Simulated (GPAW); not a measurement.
# Near-edge structure at the O K edge of Al2O3 (Corundum, R-3c), part 2 of 3

Aim: the dependence of the O K near-edge features of Al2O3 (Corundum, R-3c) on volume.

GPAW 26.7.0; X-ray absorption from dipole matrix elements to empty bands, plane-wave PAW revPBE.

So far. Step 2 (The field without a hole): The mesh shows a gap of 6.26 eV, so the hole is first treated in a charged cell, without the excited electron.

**4. Spectrum with FCH, O atom 5**

The holes are 4.8 Å apart. In GPAW the data set carries the hole's charge, so charge=0 means a charged cell and charge=-1 a neutral one. The excited electron is left out and a uniform background balances the charge. After the field has converged, empty bands are computed with the density fixed and the dipole matrix elements are summed.

The absorber has 2 Al at 1.85 Å and 2 Al at 1.97 Å (4-fold, site symmetry 2).

xas.py

```python
import numpy as np
from ase import Atoms
from ase.parallel import parprint, paropen
from gpaw import GPAW, PW, FermiDirac, Mixer, MixerDif, setup_paths
from gpaw.test import gen
setup_paths.insert(0, '.')
gen('O', name='fch1s', xcname='revPBE', corehole=(1, 0, 1), write_xml=True)
from gpaw.mpi import world
world.barrier()

atoms = Atoms('Al4O6',
    cell=[[-2.38025, 4.12271393, 0],
     [2.38025, 4.12271393, 0],
     [-2.38025, -1.37423798, -4.33186667]],
    scaled_positions=[[0.85216, 0.29568, 0.44352],
     [0.64784, 0.70432, 0.05648],
     [0.14784, 0.70432, 0.55648],
     [0.35216, 0.29568, 0.94352],
     [0.75, 0.80668, 0.75],
     [0.44332, 0.5, 0.75],
     [0.05668, 0.19332, 0.75],
     [0.25, 0.19332, 0.25],
     [0.55668, 0.5, 0.25],
     [0.94332, 0.80668, 0.25]],
    pbc=True)
atoms.calc = calc = GPAW(legacy_gpaw=True, mode=PW(500, force_complex_dtype=True), xc='revPBE', setups={4: 'fch1s'},
    kpts={'size': (5, 5, 5), 'gamma': True}, occupations=FermiDirac(0.02),
    charge=0, mixer=Mixer(0.1, 5, 50), maxiter=150,
    convergence={'density': 0.0001, 'eigenstates': 1e-6}, txt='scf.txt')
energy = atoms.get_potential_energy() + calc.get_reference_energy()
ef = calc.get_fermi_level()
out = dict(energy=energy, fermi=ef, forces=atoms.get_forces().tolist())
parprint(f'all-electron energy {energy:.4f} eV, Fermi level {ef:.4f} eV')
ev = np.array([[calc.get_eigenvalues(k, s) for k in range(len(calc.get_ibz_k_points()))] for s in range(calc.get_number_of_spins())])
out['homo'], out['lumo'], out['counts'] = ev[ev < ef].max(), ev[ev > ef].min(), sorted(set((ev < ef).sum((0, 2)).tolist()))
out['filled'] = (ev[:, 0] < ef).sum(1).tolist()

from ase.units import Ha
from gpaw.xas import dipole_matrix_elements
nb = int(calc.get_number_of_electrons() / 2) + 54
top, nb = nb, nb + 8 + nb // 12
nscf = calc.fixed_density(kpts={'size': (7, 7, 7), 'gamma': True}, nbands=nb,
    convergence={'bands': top, 'eigenstates': 5e-3}, maxiter=60, txt='nscf.txt')
cell = atoms.cell.array
ops = [cell.T @ U.T @ np.linalg.inv(cell.T) for U in nscf.wfs.kd.symmetry.op_scc]
filled = [24]  # bands filled in the ground state, by spin
E = np.arange(-6, 34, 0.1)
fwhm = np.interp(E, [4, 25], [0.9, 3.5])
Y, X, zero, highest = 0, 0, 1e9, 1e9
for spin in range(nscf.get_number_of_spins()):
    wfs = nscf.wfs
    mine = wfs.bd.get_slice()  # this rank's bands
    A = dipole_matrix_elements(wfs.setups[4])
    eps = np.zeros((wfs.kd.nibzkpts, nb))
    d = np.zeros((3, A.shape[1], wfs.kd.nibzkpts, nb), complex)
    for kpt in wfs.kpt_u:
        if kpt.s == spin and 4 in kpt.P_ani:
            eps[kpt.k, mine] = kpt.eps_n * Ha
            d[:, :, kpt.k, mine] = (kpt.weight * wfs.nspins / 2) ** 0.5 * np.inner(A, kpt.P_ani[4])
    world.sum(eps)
    world.sum(d)
    T = np.einsum('amkn,bmkn->abkn', d, d.conj()).real
    T = sum(np.einsum('ai,ijkn,bj->abkn', R, T, R) for R in ops) / len(ops)
    empty = np.ones_like(eps, bool) & (np.arange(nb) >= filled[spin])
    zero, highest = min(zero, eps[empty].min()), min(highest, eps[:, top - 1].min())
    lines = [(eps, T, empty)] if spin == 0 else lines + [(eps, T, empty)]
for eps, T, empty in lines:
    f = np.einsum('aakn->akn', T).reshape(3, -1)
    x = eps.ravel() - zero
    w = np.interp(x, E, fwhm) / 2.35482
    g = np.exp(-0.5 * ((E[:, None] - x) / w) ** 2) / (w * (2 * np.pi) ** 0.5)
    Y = Y + (f * empty.ravel()) @ g.T
    X = X + (f * ~empty.ravel()) @ g.T
out.update(E=E.round(2).tolist(), xas=Y.tolist(), xes=X.tolist(), zero=zero, valid=highest - zero, nk=len(eps), nb=nb)
for i in range(0, len(E), 10):
    parprint(f'{E[i]:7.2f}', *(f'{v:10.3e}' for v in Y[:, i]))
import json
with paropen('out.json', 'w') as f:
    json.dump(out, f)
```

On the command line:

```bash
$ OMP_NUM_THREADS=1 mpirun -n 4 gpaw python xas.py
```

Numbers of over 12 decimals in the logs are rounded to 6 here.

What it wrote:

```text
Input parameters:
  convergence: {density: 0.0001,
                eigenstates: 1e-06}
  kpts: {gamma: True,
         size: (5, 5, 5)}
  maxiter: 150
  mixer: {backend: pulay,
          beta: 0.1,
          method: separate,
          nmaxold: 5,
          weight: 50}
  mode: {ecut: 500.0,
         force_complex_dtype: True,
         name: pw}
  occupations: {fixmagmom: False,
                name: fermi-dirac,
                width: 0.02}
  setups: {4: fch1s}
  xc: revPBE

Initialize ...

[... PAW data sets ...]

Reference energy: -38122.698864  # eV

Spin-paired calculation

[... convergence settings ...]
Symmetries present (total): 1
  [... symmetry matrices ...]

125 k-points: 5 x 5 x 5 Monkhorst-Pack grid
63 k-points in the irreducible part of the Brillouin zone
       k-points in crystal coordinates                weights
   0:     0.00000000    0.00000000    0.00000000          1/125
   1:     0.00000000    0.00000000    0.20000000          2/125
   2:     0.00000000    0.00000000    0.40000000          2/125
   3:     0.00000000    0.20000000   -0.40000000          2/125
   4:     0.00000000    0.20000000   -0.20000000          2/125
   5:     0.00000000    0.20000000    0.00000000          2/125
   6:     0.00000000    0.20000000    0.20000000          2/125
   7:     0.00000000    0.20000000    0.40000000          2/125
   8:     0.00000000    0.40000000   -0.40000000          2/125
   9:     0.00000000    0.40000000   -0.20000000          2/125
          ...
  62:     0.40000000    0.40000000    0.40000000          2/125

Wave functions: Plane wave expansion
  Cutoff energy: 500.000 eV
  Number of coefficients (min, max): 2131, 2172
  Pulay-stress correction: 0.000000 eV/Ang^3 (de/decut=0.000000)
  Using FFTW library
  Wavefunction extrapolation:
    Improved wavefunction reuse through dual PAW basis

Occupation numbers: Fermi-Dirac:
  width: 0.0200  # eV

Eigensolver
   Davidson(niter=2)

Densities:
  Coarse grid: 25*25*27 grid
  Fine grid: 50*50*54 grid
  Total Charge: 1.000000

Density mixing:
  Method: separate
  Backend: pulay
  Linear mixing parameter: 0.1
  old densities: 5
  Width of damping distribution: 1.1
  Damping of long wavelength oscillations: 50

[... Hamiltonian set-up ...]
Number of atoms: 10
Number of atomic orbitals: 40
Number of bands in calculation: 33
Number of valence electrons: 48
Bands to converge: occupied

... initialized

Initializing position-dependent things.

Density initialized from atomic densities
Creating initial wave functions:
  33 bands from LCAO basis set

               O Al

              O
          AlO
             O Al
           O

        AlO

Atomic positions and initial magnetic moments

Positions:
   0 Al    -2.380250    4.122714   -1.921270    ( 0.0000,  0.0000,  0.0000)
   1 Al    -0.000000    5.496952   -0.244664    ( 0.0000,  0.0000,  0.0000)
   2 Al    -0.000000    2.748476   -2.410597    ( 0.0000,  0.0000,  0.0000)
   3 Al    -2.380250    1.374238   -4.087203    ( 0.0000,  0.0000,  0.0000)
   4 O     -1.650275    5.387068   -3.248900    ( 0.0000,  0.0000,  0.0000)
   5 O     -1.650275    2.858360   -3.248900    ( 0.0000,  0.0000,  0.0000)
   6 O     -1.459950   -0.000000   -3.248900    ( 0.0000,  0.0000,  0.0000)
   7 O     -0.729975    1.484122   -1.082967    ( 0.0000,  0.0000,  0.0000)
   8 O     -0.729975    4.012830   -1.082967    ( 0.0000,  0.0000,  0.0000)
   9 O     -0.920300    6.871190   -1.082967    ( 0.0000,  0.0000,  0.0000)

Unit cell:
           periodic     x           y           z      points  spacing
  1. axis:    yes   -2.380250    4.122714    0.000000    25     0.1572
  2. axis:    yes    2.380250    4.122714    0.000000    25     0.1392
  3. axis:    yes   -2.380250   -1.374238   -4.331867    27     0.1604

  Lengths:   4.760500   4.760500   5.130223
  Angles:  117.643335  90.000000  60.000000

Effective grid spacing dv^(1/3) = 0.1714

iter:   1  -102.731763
iter:   2   -99.109369   -1.47  -0.78
iter:   3   -94.485891   -0.97  -0.87
iter:   4   -94.634975   -2.09  -1.20
iter:   5   -94.746787   -2.07  -1.38
iter:   6   -94.737178   -2.73  -2.15
iter:   7   -94.720708   -3.57  -2.21
iter:   8   -94.724826c  -3.42  -2.51
iter:   9   -94.719665c  -3.64  -2.46
iter:  10   -94.719517c  -5.62  -3.17
iter:  11   -94.719550c  -5.47  -3.42
iter:  12   -94.719503c  -5.68  -3.42
iter:  13   -94.719502c  -7.28c -3.72
iter:  14   -94.719509c  -6.72c -3.80
iter:  15   -94.719509c  -7.52c -4.22c

Converged after 15 iterations.

Dipole moment: (-0.395138, 0.403060, -0.541781) |e|*Ang

Energy contributions relative to reference atoms: (reference = -38122.698864)

Kinetic:        +60.222173
Potential:      -72.672898
External:        +0.000000
XC:             -82.433843
Entropy (-ST):   -0.000000
Local:           +0.165060
SIC:             +0.000000
--------------------------
Free energy:    -94.719509
Extrapolated:   -94.719509

Showing only first 2 kpts
 Kpt  Band  Eigenvalues  Occupancy
  0    22      6.47502    2.00000
  0    23      6.67223    2.00000
  0    24     12.18254    0.00000
  0    25     15.68555    0.00000

  1    22      6.45423    2.00000
  1    23      6.64213    2.00000
  1    24     12.83061    0.00000
[...]
Fermi level: 7.74106

Gap: 5.510 eV
Transition (v -> c):
  (s=0, k=0, n=23, [0.00, 0.00, 0.00]) -> (s=0, k=0, n=24, [0.00, 0.00, 0.00])
No difference between direct/indirect transitions

Forces in eV/Ang:
  0 Al   -1.02543   -1.82647    2.11517
  1 Al   -1.06857   -1.80158   -2.11498
  2 Al   -0.94775    2.10804    1.80325
  3 Al    2.29967    0.23455   -1.80163
  4 O     0.22597    0.38519   -0.00047
  5 O    -0.01557    0.58052   -0.01424
  6 O     0.51322    0.27639    0.01807
  7 O     0.24398    0.42497   -0.00045
  8 O    -0.38587   -0.03389   -0.04360
  9 O     0.16018   -0.34581    0.04140
Scalar-relativistic atomic revPBE calculation for O (Oxygen, Z=8)
Core hole in 1s state (1s occupation: 1.0)
300 radial gridpoints.
|------------------------------------------------|
|------------------------------------------------|
[... the atom generator's iteration count ...]

Energy contributions:
-------------------------
Kinetic:      +54.530280
XC:            -6.272594
Potential:   -102.916977
-------------------------
Total:        -54.659291

state      eigenvalue         ekin         rmax
-----------------------------------------------
1s^1.0 :   -21.906249    31.054629        0.126
2s^2.0 :    -1.610682     4.119458        0.796
2p^4.0 :    -1.060364     3.809184        0.687
-----------------------------------------------
(units: Bohr and Hartree)

Generating PAW setup
Kinetic energy of the core from tauc = 31.080249
Cutoffs:
rc(s)=1.300
rc(p)=1.130
rc(d)=1.170
rc(vbar)=1.300
rc(comp)=1.260
rc(nct)=1.300

Kinetic energy of the core states: 31.054629
Charge: 1.0
Core electrons: 1.0
Valence electrons: 6.0
Pseudo-core charge: 0.000186
Shape function alpha=6.299
Pseudo-electron charge 5.291977
state    eigenvalue         norm
--------------------------------
2s(2) :    -1.610682     1.066260
*s    :    -0.610682
2p(4) :    -1.060364     0.789818
*p    :    -0.060364
*d    :     0.000000
--------------------------------

Diagonalizing with gridspacing h=0.050

state   all-electron     PAW
-------------------------------
2s:      -1.610682    -1.612130
2p:      -1.060364    -1.066633
*d:                   -0.064109
*f:                   -0.013753
-------------------------------
all-electron energy -38217.4184 eV, Fermi level 7.7411 eV
[...]
31.00  4.788e-05  4.598e-05  4.593e-05
  32.00  4.912e-05  4.637e-05  5.689e-05
  33.00  4.800e-05  4.475e-05  6.401e-05
```

The job ended after 4.9 min (4 MPI ranks of Intel Xeon at 2.50GHz (Skylake/Cascade Lake), shared host; peak memory 0.52 GiB; 17 min of CPU time).

The O K spectrum, O atom 5, full core hole (charged cell) (energy from the lowest empty level; intensity scaled to a mean of 1 over the first 20 eV; polarised curves are means over the symmetry-equivalent atoms):

```
E (eV)  isotropic  ε ⊥ c  ε ∥ c
  -2.0       0.00   0.00   0.00
  -1.0       0.00   0.00   0.00
   0.0       0.01   0.01   0.00
   1.0       0.07   0.08   0.06
   2.0       0.24   0.26   0.21
   3.0       0.86   0.92   0.73
   4.0       2.86   2.83   2.93
   5.0       2.35   2.46   2.15
   6.0       2.00   2.21   1.59
   7.0       2.68   2.49   3.05
   8.0       2.24   1.93   2.87
   9.0       1.38   1.26   1.62
  10.0       0.77   0.71   0.90
  11.0       0.45   0.47   0.40
  12.0       0.39   0.45   0.26
  13.0       0.38   0.48   0.17
  14.0       0.42   0.54   0.17
  15.0       0.48   0.58   0.27
  16.0       0.49   0.53   0.42
  17.0       0.51   0.48   0.56
  18.0       0.52   0.47   0.64
  19.0       0.53   0.49   0.61
  20.0       0.54   0.54   0.55
  21.0       0.64   0.67   0.59
  22.0       0.82   0.86   0.73
  23.0       0.92   0.98   0.82
  24.0       0.88   0.92   0.78
  25.0       0.74   0.78   0.66
  26.0       0.61   0.65   0.52
  27.0       0.54   0.60   0.41
```

Main maxima below 24 eV (height): 4.2 eV (2.90), 7.3 eV (2.76) and 23.2 eV (0.93). A K edge sees empty p states on the absorber.

The hole costs E(hole) − E(ground) = 530.00 eV, and the lowest empty level of the hole cell on the spectrum's mesh lies at 12.18 eV, which puts the zero at 542.18 eV. One term is added: -8.91 eV, since the hole is spin-paired here and a spin-polarised one costs that much less in the free atom (computed apart). The photon energy is then 533.27 eV. The functional and the charged cell's background leave an error of a few eV in such absolute values.

**5. Reference energy of the cell**

The cell changes for the next run, so it gets a reference energy of its own.

The cell differs from the one that the last finished run ended in (a 4.760 → 4.663 Å, b 4.760 → 4.663 Å, c 5.130 → 5.025 Å).

scf.py

```python
import numpy as np
from ase import Atoms
from ase.parallel import parprint, paropen
from gpaw import GPAW, PW, FermiDirac, Mixer, MixerDif, setup_paths
from gpaw.test import gen
setup_paths.insert(0, '.')
gen('O', name='nch1s', xcname='revPBE', corehole=(1, 0, 0), write_xml=True)
from gpaw.mpi import world
world.barrier()

atoms = Atoms('Al4O6',
    cell=[[-2.33165984, 4.0385533, 0],
     [2.33165984, 4.0385533, 0],
     [-2.33165984, -1.34618443, -4.24343641]],
    scaled_positions=[[0.85216, 0.29568, 0.44352],
     [0.64784, 0.70432, 0.05648],
     [0.14784, 0.70432, 0.55648],
     [0.35216, 0.29568, 0.94352],
     [0.75, 0.80668, 0.75],
     [0.44332, 0.5, 0.75],
     [0.05668, 0.19332, 0.75],
     [0.25, 0.19332, 0.25],
     [0.55668, 0.5, 0.25],
     [0.94332, 0.80668, 0.25]],
    pbc=True)
atoms.calc = calc = GPAW(legacy_gpaw=True, mode=PW(500, force_complex_dtype=True), xc='revPBE', setups={4: 'nch1s'},
    kpts={'size': (5, 5, 5), 'gamma': True}, occupations=FermiDirac(0.02),
    charge=0, mixer=Mixer(0.1, 5, 50), maxiter=150,
    convergence={'density': 0.0001, 'eigenstates': 1e-6}, txt='scf.txt')
energy = atoms.get_potential_energy() + calc.get_reference_energy()
ef = calc.get_fermi_level()
out = dict(energy=energy, fermi=ef, forces=atoms.get_forces().tolist())
parprint(f'all-electron energy {energy:.4f} eV, Fermi level {ef:.4f} eV')
ev = np.array([[calc.get_eigenvalues(k, s) for k in range(len(calc.get_ibz_k_points()))] for s in range(calc.get_number_of_spins())])
out['homo'], out['lumo'], out['counts'] = ev[ev < ef].max(), ev[ev > ef].min(), sorted(set((ev < ef).sum((0, 2)).tolist()))
out['filled'] = (ev[:, 0] < ef).sum(1).tolist()
import json
with paropen('out.json', 'w') as f:
    json.dump(out, f)
```

On the command line:

```bash
$ OMP_NUM_THREADS=1 mpirun -n 4 gpaw python scf.py
```

What it wrote:

```text
Input parameters:
  convergence: {density: 0.0001,
                eigenstates: 1e-06}
  kpts: {gamma: True,
         size: (5, 5, 5)}
  maxiter: 150
  mixer: {backend: pulay,
          beta: 0.1,
          method: separate,
          nmaxold: 5,
          weight: 50}
  mode: {ecut: 500.0,
         force_complex_dtype: True,
         name: pw}
  occupations: {fixmagmom: False,
                name: fermi-dirac,
[...]
--------------------------------
2s(2) :    -0.881898     1.082464
*s    :     0.118102
2p(4) :    -0.329595     0.879738
*p    :     0.670405
*d    :     0.000000
--------------------------------

Diagonalizing with gridspacing h=0.050

state   all-electron     PAW
-------------------------------
2s:      -0.881898    -0.883008
2p:      -0.329595    -0.333354
*d:                    0.048653
*f:                    0.076486
-------------------------------
all-electron energy -38746.6819 eV, Fermi level 8.7023 eV
[key lines of the parts left out:]
Converged after 13 iterations.
Dipole moment: (0.000000, 0.000000, 0.000000) |e|*Ang
Free energy:    -68.881152
Fermi level: 8.70234
```

Elapsed: 84 s, on 4 MPI ranks; peak memory 0.24 GiB; 4.6 min of CPU time.

Reference energy: -38746.682 eV with the cores included.

**6. Spectrum with FCH, O atom 5**

Shorter bonds are expected to push antibonding states and scattering resonances up, and longer ones down; the cell is scaled to test that.

Changed against the first core-hole run: volume scale from 1 to 0.94.

Edit xas.py of step 4 so:

```diff
@@ -11,5 +11,5 @@
 atoms = Atoms('Al4O6',
-    cell=[[-2.38025, 4.12271393, 0],
-     [2.38025, 4.12271393, 0],
-     [-2.38025, -1.37423798, -4.33186667]],
+    cell=[[-2.33165984, 4.0385533, 0],
+     [2.33165984, 4.0385533, 0],
+     [-2.33165984, -1.34618443, -4.24343641]],
     scaled_positions=[[0.85216, 0.29568, 0.44352],
@@ -39,3 +39,3 @@
 from gpaw.xas import dipole_matrix_elements
-nb = int(calc.get_number_of_electrons() / 2) + 54
+nb = int(calc.get_number_of_electrons() / 2) + 51
 top, nb = nb, nb + 8 + nb // 12
```

On the command line:

```bash
$ OMP_NUM_THREADS=1 mpirun -n 4 gpaw python xas.py
```

What it wrote:

```text
Input parameters:
  convergence: {density: 0.0001,
                eigenstates: 1e-06}
  kpts: {gamma: True,
         size: (5, 5, 5)}
  maxiter: 150
  mixer: {backend: pulay,
          beta: 0.1,
          method: separate,
          nmaxold: 5,
          weight: 50}
  mode: {ecut: 500.0,
         force_complex_dtype: True,
         name: pw}
  occupations: {fixmagmom: False,
                name: fermi-dirac,
[...]
*p    :    -0.060364
*d    :     0.000000
--------------------------------

Diagonalizing with gridspacing h=0.050

state   all-electron     PAW
-------------------------------
2s:      -1.610682    -1.612130
2p:      -1.060364    -1.066633
*d:                   -0.064109
*f:                   -0.013753
-------------------------------
all-electron energy -38217.3902 eV, Fermi level 8.7516 eV
[...]
32.00  4.875e-05  4.637e-05  4.939e-05
  33.00  4.909e-05  4.603e-05  5.962e-05
[key lines of the parts left out:]
Converged after 16 iterations.
Dipole moment: (-0.386510, 0.404438, -0.533639) |e|*Ang
Free energy:    -94.691334
Fermi level: 8.75162
```

It took 5.2 min on 4 MPI ranks; peak memory 0.5 GiB; 17 min of CPU time.

```
E (eV)  first run  this run
  -2.0       0.00      0.00
  -1.0       0.00      0.00
   0.0       0.01      0.01
   1.0       0.07      0.08
   2.0       0.24      0.25
   3.0       0.86      1.05
   4.0       2.86      2.88
   5.0       2.35      2.30
   6.0       2.00      2.14
   7.0       2.68      2.71
   8.0       2.24      2.02
   9.0       1.38      1.37
  10.0       0.77      0.75
  11.0       0.45      0.43
  12.0       0.39      0.37
  13.0       0.38      0.37
  14.0       0.42      0.41
  15.0       0.48      0.49
  16.0       0.49      0.50
  17.0       0.51      0.50
  18.0       0.52      0.50
  19.0       0.53      0.51
  20.0       0.54      0.50
  21.0       0.64      0.56
  22.0       0.82      0.72
  23.0       0.92      0.86
  24.0       0.88      0.87
  25.0       0.74      0.77
  26.0       0.61      0.65
```

The scaled spectrum changes by 6 % r.m.s. The highest intensity below 16 eV goes from 4.2 eV (2.90) to 4.1 eV (2.88).

The photon energy of the zero moves by +0.76 eV.

**7. Cell without a hole, the energy reference**

The cell changes for the next run, so it gets a reference energy of its own.

The cell differs from the one that the last finished run ended in (a 4.663 → 4.712 Å, b 4.663 → 4.712 Å, c 5.025 → 5.078 Å).

Edit scf.py of step 5 so:

```diff
@@ -11,5 +11,5 @@
 atoms = Atoms('Al4O6',
-    cell=[[-2.33165984, 4.0385533, 0],
-     [2.33165984, 4.0385533, 0],
-     [-2.33165984, -1.34618443, -4.24343641]],
+    cell=[[-2.35620543, 4.08106751, 0],
+     [2.35620543, 4.08106751, 0],
+     [-2.35620543, -1.36035584, -4.28810745]],
     scaled_positions=[[0.85216, 0.29568, 0.44352],
```

On the command line:

```bash
$ OMP_NUM_THREADS=1 mpirun -n 4 gpaw python scf.py
```

What it wrote:

```text
Input parameters:
  convergence: {density: 0.0001,
                eigenstates: 1e-06}
  kpts: {gamma: True,
         size: (5, 5, 5)}
  maxiter: 150
  mixer: {backend: pulay,
          beta: 0.1,
          method: separate,
          nmaxold: 5,
          weight: 50}
  mode: {ecut: 500.0,
         force_complex_dtype: True,
         name: pw}
  occupations: {fixmagmom: False,
                name: fermi-dirac,
[...]
--------------------------------
2s(2) :    -0.881898     1.082464
*s    :     0.118102
2p(4) :    -0.329595     0.879738
*p    :     0.670405
*d    :     0.000000
--------------------------------

Diagonalizing with gridspacing h=0.050

state   all-electron     PAW
-------------------------------
2s:      -0.881898    -0.883008
2p:      -0.329595    -0.333354
*d:                    0.048653
*f:                    0.076486
-------------------------------
all-electron energy -38747.1209 eV, Fermi level 8.1697 eV
[key lines of the parts left out:]
Converged after 13 iterations.
Dipole moment: (0.000000, 0.000000, 0.000000) |e|*Ang
Free energy:    -69.320158
Fermi level: 8.16974
```

It took 85 s on 4 MPI ranks; peak memory 0.24 GiB.

Reference energy: -38747.121 eV with the cores included.

(Continued in part 3 of 3.)

[Banner, clock and machine lines of the logs are left out without a mark of their own.]

[Logs are printed without paths, hosts, clocks, repeated set-up lines and the standing remarks that a program may print on its own settings, such as how far it seeks lower states.]

[Hosts, paths, dates, database ids (printed as entryN), source tags and the programs' standing remarks are cut or masked in the printed files.]

[Lists of maxima count a maximum above −3 eV only where it reaches 4 % of the highest in the window and stands out from its surroundings by 2 % of it (1.5 % where it reaches 55 %); shoulders and weaker maxima are passed over, and of the rest the first, up to two pre-edge ones and the few strongest are named.]
